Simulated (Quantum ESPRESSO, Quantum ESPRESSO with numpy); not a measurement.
# Si (4H polytype, cell built by hand): Seebeck coefficient, 300 K against p-type doping, fitted and tested on a withheld row

This is not the structure that Si takes at ambient pressure and room temperature (diamond type); it is a model or a phase of other conditions.

System: Si (4H polytype, cell built by hand), 8 Si in the cell, space group P6_3/mmc. Cell as run: a = 3.832, b = 3.832, c = 12.587 Å, angles 90.0, 90.0, 120.0°, 8 atoms. From the study “Si (4H polytype, cell built by hand): band edges, effective masses and transport”.

Method: DFT PBEsol, scalar-relativistic, plane waves, GBRV ultrasoft pseudopotentials (Quantum ESPRESSO 7.5). Settings shared by all rows: cutoff 40 Ry. Semilocal functionals usually give gaps that are too small, and light masses that are too light along with them. The cell was built by hand with ideal stacking and relaxed free-standing, without a substrate.

Mean of the diagonal.

Results; the value marked ? is withheld:

| p-type doping (cm⁻³) | Seebeck coefficient, 300 K (μV/K) |
| --- | --- |
| 1.000e17 | 663.3 |
| 1.000e18 | 479.6 |
| 3.000e18 | ? |
| 1.000e19 | 282.6 |
| 3.000e19 | 191.4 |
| 1.000e20 | 103.3 |
| 3.000e20 | 53.7 |
| 1.000e21 | 28.9 |

Fit the rows given and predict the Seebeck coefficient, 300 K at p-type doping = 3.000e18 cm⁻³.

**Law.** For a non-degenerate semiconductor the Seebeck coefficient moves by (k/e) ln 10 = 198 μV/K for each decade of carriers, a straight line in log10 n. Only rows with |S| over 200 μV/K (a picked bound, near the onset of degeneracy) and past any maximum of |S| are used. In symbols, S = c0 + c1 log10 n, with Seebeck coefficient, 300 K in μV/K.

**Fit.** Least squares on 3 rows: the means are 18 for log10 n and 475.167 for the value; the sums about the means are Sxx = 2 and Sxy = -380.7. So c1 = Sxy/Sxx = -190.35 and c0 = 475.167 − c1 × 18 = 3901.47.

| p-type doping (cm⁻³) | log10 n | computed | fit | computed − fit |
| --- | --- | --- | --- | --- |
| 1.000e17 | 17 | 663.3 | 665.52 | -2.22 |
| 1.000e18 | 18 | 479.6 | 475.17 | 4.43 |
| 1.000e19 | 19 | 282.6 | 284.82 | -2.22 |

The slope is -190 μV/K a decade, 96 % of the non-degenerate 198.

**Prediction.** At p-type doping = 3.000e18 cm⁻³, log10 n = 18.477, so the law predicts 384.37 μV/K. The computed value is 385.4 μV/K, 1.03 above the prediction (0.3 % of it). The row lies between fitted rows, so this is an interpolation.

Measured cost of this study's runs, whether or not they are used above (Quantum ESPRESSO's pw.x, PBEsol, Si, 8 atoms, cutoff 40 Ry), all on 4 MPI ranks of Arm Neoverse V1, shared host:

| run | k-mesh | dense mesh | runs | wall time |
| --- | --- | --- | --- | --- |
| SCF | 6×6×2 | – | 1 | 12 s |
| cell relaxation | 9×9×4 | – | 1 | 3.1 min |
| SCF | 9×9×4 | – | 1 | 31 s |
| states at fixed density | 18×18×4 | 18×18×4 | 1 | 70 s |
| bands at fixed density | – | – | 4 | 11 s to 2.6 min each |

Each time is that of one step. Some steps read the files of earlier runs, which need not all be listed here.

[Hosts, paths, dates, database ids (printed as entryN), source tags and the programs' standing remarks are cut or masked in the printed files.]
